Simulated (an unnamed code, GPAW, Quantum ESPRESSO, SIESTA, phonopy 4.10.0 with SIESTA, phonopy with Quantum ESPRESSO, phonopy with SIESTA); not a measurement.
# SrNb (Pm-3m): modes at Γ in several programs, part 2 of 2

Aim: the zone-centre modes of SrNb (Pm-3m) from the forces on displaced atoms, in more than one program.

Quantum ESPRESSO 7.5; DFT PBEsol, plane waves, GBRV ultrasoft pseudopotentials (first level; the others are named where they enter).

So far. Step 2 (A first look): No gap opens on this mesh, so smearing is kept; the start stands at -7.5 GPa. Step 5 (Force constants by phonopy, Quantum ESPRESSO PBEsol …): The lowest optical mode at Γ lies at 161 cm⁻¹.

The structure was built from a prototype and need not be the compound's stable phase.

### Step 7. Forces on displaced atoms, SIESTA PBEsol TZP (own cell)

Level of this step: DFT PBEsol, numerical atomic orbitals (TZP), PseudoDojo norm-conserving pseudopotentials converted to PSML (SIESTA).

File forces.py:

```python
import os
import numpy as np
from ase.io import read, write
from ase.units import Rydberg
from ase.calculators.siesta import Siesta
from ase.calculators.siesta.parameters import Species
from glob import glob

def calculator(label):
    return Siesta(label='siesta', directory=label, command='mpirun -n 4 siesta < PREFIX.fdf > PREFIX.out', xc='PBEsol', basis_set='TZP',
                  energy_shift=0.002 * Rydberg, mesh_cutoff=800 * Rydberg, spin='non-polarized', pseudo_path=os.path.abspath('pseudo'), symlink_pseudos=True,
                  species=[Species(symbol=e, basis_set='TZP', pseudopotential=e + '.psml') for e in ['Nb', 'Sr']],
                  fdf_arguments={'kgrid.MonkhorstPack': ['12 0 0 0.0', '0 12 0 0.0', '0 0 12 0.0'], 'SCF.DM.Tolerance': 1e-6, 'MaxSCFIterations': 200, 'SCF.MustConverge': True,
                                 'ElectronicTemperature': '0.1 eV', 'SCF.Mixer.Weight': 0.2, 'SCF.Mixer.History': 8, 'Diag.ParallelOverK': True,
                                 'Grid.CellSampling': ['0.5 0.5 0.0', '0.5 0.0 0.5', '0.0 0.5 0.5']})

forces = []
for name in sorted(glob('POSCAR-*')):
    atoms = read(name, format='vasp')
    atoms.calc = calculator(name.replace('POSCAR', 'disp'))
    forces.append(atoms.get_forces())
    print(name, 'energy', round(atoms.get_potential_energy(), 6), 'eV  largest force', round(float(abs(forces[-1]).max()), 5), 'eV/A', flush=True)
np.save('forces.npy', np.array(forces))
```

File POSCAR:

```
Nb Sr
 1.0000000000000000
     3.9747586999999980    0.0000000000000000    0.0000000000000000
     0.0000000000000000    3.9747586999999980    0.0000000000000000
     0.0000000000000000    0.0000000000000000    3.9747586999999980
 Nb  Sr 
   1   1
Direct
  0.0000000000000000  0.0000000000000000  0.0000000000000000
  0.5000000000000000  0.5000000000000000  0.5000000000000000
```

File displace.py:

```python
import phonopy
from phonopy.interface.calculator import read_crystal_structure, write_supercells_with_displacements

cell, info = read_crystal_structure('POSCAR', interface_mode='vasp')
ph = phonopy.Phonopy(cell, supercell_matrix=[1, 1, 1], primitive_matrix='P')
ph.generate_displacements(distance=0.02)
write_supercells_with_displacements('vasp', ph.supercell, ph.supercells_with_displacements)
ph.save('phonopy_disp.yaml')
print(len(ph.supercells_with_displacements), 'displaced supercells of', len(ph.supercell), 'atoms')
```

Command:

```bash
> python displace.py
> python forces.py
```

Output:

```text
POSCAR-001 energy -2619.6244 eV  largest force 0.09618 eV/A
POSCAR-002 energy -2619.624398 eV  largest force 0.09601 eV/A
```

Worked out from the results:

| Quantity | Value |
| --- | --- |
| net force left over, by displaced cell | 1.70e-4, 1.00e-4 eV/Å |

The largest force component is 0.096 eV/Å.

### Step 8. From forces to phonons, SIESTA PBEsol TZP (own cell)

File phonons.py:

```python
import numpy as np
import phonopy

ph = phonopy.load('phonopy_disp.yaml', produce_fc=False, is_nac=False)
f = np.load('forces.npy')
ph.forces = f - f.mean(axis=1, keepdims=True)
ph.produce_force_constants()
ph.symmetrize_force_constants()
ph.run_qpoints([[0, 0, 0]])
print('THz', np.round(ph.qpoints.frequencies[0], 3))
ph.set_irreps([0, 0, 0], degeneracy_tolerance=0.05)
ph.show_irreps()
```

Command:

```bash
> python phonons.py
```

Output:

```text
THz [-0.    -0.    -0.     5.101  5.101  5.101]

-------------------------------
  Irreducible representations
-------------------------------
q-point: [0. 0. 0.]
Point group: m-3m
Point group at q-point: m-3m

Original rotation matrices:

     1         2         3         4         5         6
 --------  --------  --------  --------  --------  --------
  1  0  0  -1  0  0   0 -1  0   0  1  0  -1  0  0   1  0  0
  0  1  0   0 -1  0   1  0  0  -1  0  0   0 -1  0   0  1  0
  0  0  1   0  0 -1   0  0  1   0  0 -1   0  0  1   0  0 -1

     7         8         9        10        11        12
 --------  --------  --------  --------  --------  --------
  0  1  0   0 -1  0   1  0  0  -1  0  0   0 -1  0   0  1  0
 -1  0  0   1  0  0   0 -1  0   0  1  0  -1  0  0   1  0  0
  0  0  1   0  0 -1   0  0 -1   0  0  1   0  0 -1   0  0  1

    13        14        15        16        17        18
 --------  --------  --------  --------  --------  --------
 -1  0  0   1  0  0   0  1  0   0 -1  0   0  0  1   0  0 -1
  0  1  0   0 -1  0   1  0  0  -1  0  0   1  0  0  -1  0  0
  0  0 -1   0  0  1   0  0 -1   0  0  1   0  1  0   0 -1  0

    19        20        21        22        23        24
 --------  --------  --------  --------  --------  --------
  0  0  1   0  0 -1   0  0  1   0  0 -1   0  0  1   0  0 -1
  0 -1  0   0  1  0  -1  0  0   1  0  0   0  1  0   0 -1  0
  1  0  0  -1  0  0   0 -1  0   0  1  0  -1  0  0   1  0  0

    25        26        27        28        29        30
 --------  --------  --------  --------  --------  --------
  0  0 -1   0  0  1   0  0 -1   0  0  1   0  0 -1   0  0  1
  1  0  0  -1  0  0   0 -1  0   0  1  0  -1  0  0   1  0  0
  0 -1  0   0  1  0  -1  0  0   1  0  0   0  1  0   0 -1  0

    31        32        33        34        35        36
 --------  --------  --------  --------  --------  --------
  0  0 -1   0  0  1   0  1  0   0 -1  0   1  0  0  -1  0  0
[...]
37        38        39        40        41        42
 --------  --------  --------  --------  --------  --------
[...]
43        44        45        46        47        48
 --------  --------  --------  --------  --------  --------
[...]
Transformation matrix:

 1.000  0.000  0.000
 0.000  1.000  0.000
 0.000  0.000  1.000

Rotation matrices after transformation matrix:

     E         i        C4        S4       C4^2       sgh
 --------  --------  --------  --------  --------  --------
[...]
C4        S4       C4^2       sgh       C2        sgd
 --------  --------  --------  --------  --------  --------
[...]
C4^2       sgh       C2        sgd       C3        S6
 --------  --------  --------  --------  --------  --------
[...]
C2        sgd       C3        S6        C4        S4
 --------  --------  --------  --------  --------  --------
[...]
C3        S6        C2        sgd       C3        S6
 --------  --------  --------  --------  --------  --------
[...]
C4        S4        C3        S6        C4        S4
 --------  --------  --------  --------  --------  --------
[...]
0  1  0   0 -1  0   0  0  1   0  0 -1   0  0  1   0  0 -1
  1  0  0  -1  0  0   1  0  0  -1  0  0   0 -1  0   0  1  0

    C3        S6        C2        sgd       C3        S6
 --------  --------  --------  --------  --------  --------
  0 -1  0   0  1  0  -1  0  0   1  0  0   0 -1  0   0  1  0
  0  0  1   0  0 -1   0  0  1   0  0 -1   0  0 -1   0  0  1
 -1  0  0   1  0  0   0  1  0   0 -1  0   1  0  0  -1  0  0

    C2        sgd       C3        S6        C4        S4
 --------  --------  --------  --------  --------  --------
 -1  0  0   1  0  0   0  1  0   0 -1  0   1  0  0  -1  0  0
  0  0 -1   0  0  1   0  0 -1   0  0  1   0  0 -1   0  0  1
  0 -1  0   0  1  0  -1  0  0   1  0  0   0  1  0   0 -1  0

Character table:

  1 (  -0.000): T1u
    ( 3,   0.0) ( 3, 180.0) ( 1,   0.0) ( 1, 180.0) ( 1, 180.0) ( 1,   0.0)
    ( 1,   0.0) ( 1, 180.0) ( 1, 180.0) ( 1,   0.0) ( 1, 180.0) ( 1,   0.0)
    ( 1, 180.0) ( 1,   0.0) ( 1, 180.0) ( 1,   0.0) ( 0,   0.0) ( 0,   0.0)
    ( 1, 180.0) ( 1,   0.0) ( 0,   0.0) ( 0,   0.0) ( 1,   0.0) ( 1, 180.0)
    ( 0,   0.0) ( 0,   0.0) ( 1, 180.0) ( 1,   0.0) ( 0,   0.0) ( 0,   0.0)
    ( 1,   0.0) ( 1, 180.0) ( 0,   0.0) ( 0,   0.0) ( 1,   0.0) ( 1, 180.0)
    ( 0,   0.0) ( 0,   0.0) ( 1, 180.0) ( 1,   0.0) ( 0,   0.0) ( 0,   0.0)
    ( 1, 180.0) ( 1,   0.0) ( 0,   0.0) ( 0,   0.0) ( 1,   0.0) ( 1, 180.0)

  4 (   5.101): T1u
    ( 3,   0.0) ( 3, 180.0) ( 1,   0.0) ( 1, 180.0) ( 1, 180.0) ( 1,   0.0)
    ( 1,   0.0) ( 1, 180.0) ( 1, 180.0) ( 1,   0.0) ( 1, 180.0) ( 1,   0.0)
    ( 1, 180.0) ( 1,   0.0) ( 1, 180.0) ( 1,   0.0) ( 0,   0.0) ( 0,   0.0)
    ( 1, 180.0) ( 1,   0.0) ( 0,   0.0) ( 0,   0.0) ( 1,   0.0) ( 1, 180.0)
    ( 0,   0.0) ( 0,   0.0) ( 1, 180.0) ( 1,   0.0) ( 0,   0.0) ( 0,   0.0)
    ( 1,   0.0) ( 1, 180.0) ( 0,   0.0) ( 0,   0.0) ( 1,   0.0) ( 1, 180.0)
    ( 0,   0.0) ( 0,   0.0) ( 1, 180.0) ( 1,   0.0) ( 0,   0.0) ( 0,   0.0)
    ( 1, 180.0) ( 1,   0.0) ( 0,   0.0) ( 0,   0.0) ( 1,   0.0) ( 1, 180.0)
```

Numbers from this step:

```yaml
highest_optical_zone_centre_mode_no_lo_to_term: 170.2 cm⁻¹
lowest_optical_zone_centre_mode: 170.2 cm⁻¹
```

No LO-TO term; unit eigenvectors of the mass-weighted matrix. Modes at Γ, with each element's share of the kinetic energy:

```
mode  frequency (cm⁻¹)  symmetry  Nb %  Sr %
   1               0.0       T1u    51    49
   2               0.0       T1u    51    49
   3               0.0       T1u    51    49
   4             170.2       T1u    49    51
   5             170.2       T1u    49    51
   6             170.2       T1u    49    51
```

The highest optical mode goes from 161 cm⁻¹ in the first level to 170 cm⁻¹, in a cell 19.1 % larger.

### Step 9. The two compared: Quantum ESPRESSO PBEsol GBRV ultrasoft 40 (own cell) and SIESTA PBEsol TZP (own cell)

Both runs label their modes, so like is set beside like.

Worked out from the results:

```
root-mean-square difference : 8.93 cm⁻¹
largest difference          : 8.93 cm⁻¹
```

Optical modes, paired by symmetry label. Frequencies side by side, by row:

```
q (reciprocal lattice)  mode  Quantum ESPRESSO PBEsol GBRV ultrasoft 40 (own cell) (cm⁻¹)  SIESTA PBEsol TZP (own cell) (cm⁻¹)
                 0 0 0     4                                                        161.2                                170.2
                 0 0 0     5                                                        161.2                                170.2
                 0 0 0     6                                                        161.2                                170.2
```

The largest difference on the solved modes is 8.9 cm⁻¹, 5.5 % of the first level's highest frequency, on a mode that goes from 161 to 170 cm⁻¹.

### Step 10. Displaced cells, GPAW LDA szp(dzp)

Atomic orbitals (szp(dzp)) on a grid make a smaller and less complete basis than plane waves.

This step: DFT LDA, scalar-relativistic, numerical atomic orbitals (szp(dzp)), GPAW PAW setups (GPAW 26.7.0).

File forces.py:

```python
import os
import numpy as np
from ase.io import read, write
from gpaw import GPAW, FermiDirac
from glob import glob
from ase.parallel import parprint, world

def calculator(label):
    return GPAW(mode='lcao', basis='szp(dzp)', h=0.14, xc='LDA', kpts={'size': (12, 12, 12), 'gamma': True},
                occupations=FermiDirac(0.1), convergence={'density': 1e-7}, maxiter=200, txt=label + '.txt')

forces = []
for name in sorted(glob('POSCAR-*')):
    atoms = read(name, format='vasp')
    atoms.calc = calculator(name.replace('POSCAR', 'disp'))
    forces.append(atoms.get_forces())
    parprint(name, 'energy', round(atoms.get_potential_energy(), 6), 'eV  largest force', round(float(abs(forces[-1]).max()), 5), 'eV/A', flush=True)
if world.rank == 0:
    np.save('forces.npy', np.array(forces))
```

File POSCAR:

```
Nb Sr
 1.0000000000000000
     3.7497377000000007    0.0000000000000000    0.0000000000000000
     0.0000000000000000    3.7497377000000007    0.0000000000000000
     0.0000000000000000    0.0000000000000000    3.7497377000000007
 Nb  Sr 
   1   1
Direct
  0.0000000000000000  0.0000000000000000  0.0000000000000000
  0.4999999999999999  0.4999999999999999  0.4999999999999999
```

displace.py is that of step 7.

Command:

```bash
> python displace.py
> mpirun -n 4 gpaw python forces.py
```

Output:

```text
POSCAR-001 energy -9.851491 eV  largest force 0.09055 eV/A
```

The run was cut off at its time limit.

The time allotted to this level ran out, so this level gives no phonons.

### Step 11. All levels side by side

Results are set side by side.

Optical modes at the zone centre, no LO-TO term. Levels:

```
                                               level  volume (Å³/atom)  highest (cm⁻¹)  median (cm⁻¹)  lowest optical (cm⁻¹)  imaginary modes
Quantum ESPRESSO PBEsol GBRV ultrasoft 40 (own cell)             26.36           161.2          161.2                  161.2                0
                        SIESTA PBEsol TZP (own cell)              31.4           170.2          170.2                  170.2                0
```

The highest mode spans 161.2 to 170.2 cm⁻¹ over the rows.

### Step 12. What came out

| Property | Result |
| --- | --- |
| space group after relaxation | Pm-3m |
| highest and lowest optical mode, Quantum ESPRESSO PBEsol GBRV ultrasoft 40 (own cell) | 161 and 161 cm⁻¹ |
| highest and lowest optical mode, SIESTA PBEsol TZP (own cell) | 170 and 170 cm⁻¹ |
| highest optical zone-centre mode (no LO-TO term) (first level) | 161.2 cm⁻¹ |

With Quantum ESPRESSO PBEsol the optical modes of SrNb at the zone centre lie at 161 cm⁻¹, so it is stable at Γ. Each in its own relaxed cell, SIESTA PBEsol TZP misses Quantum ESPRESSO PBEsol GBRV ultrasoft 40 by 5.5 % of its highest frequency (root mean square). The levels ran on unlike k meshes (10×10×10 and 12×12×12), which enters the differences in a metal. No phonons were obtained from GPAW LDA szp(dzp). No row of the table has an imaginary mode at the zone centre; other wavevectors were not solved. These are harmonic frequencies at zero temperature: anharmonic shifts and linewidths and thermal expansion are left out. In a metal the frequencies hang on the k mesh and the smearing, most of all near Kohn anomalies. The runs are without spin polarisation, although the cell has an odd electron count or an open d or f shell, so a magnetic state was not tested. The unnamed code's run uses PAW files made for PBE under another functional. The structure is a hypothetical one, built on a prototype. The electrons are smeared by 0.1 eV in the forces, which acts like an electron temperature; in a metal or semimetal, modes can move by several per cent with it and with the k mesh.

[Host names and launcher messages were left out of these logs when they were recorded.]

[Logs are printed without paths, hosts, clocks, repeated set-up lines and the standing remarks that a program may print on its own settings, such as how far it seeks lower states.]

[Hosts, paths, dates, database ids (printed as entryN), source tags and the programs' standing remarks are cut or masked in the printed files.]
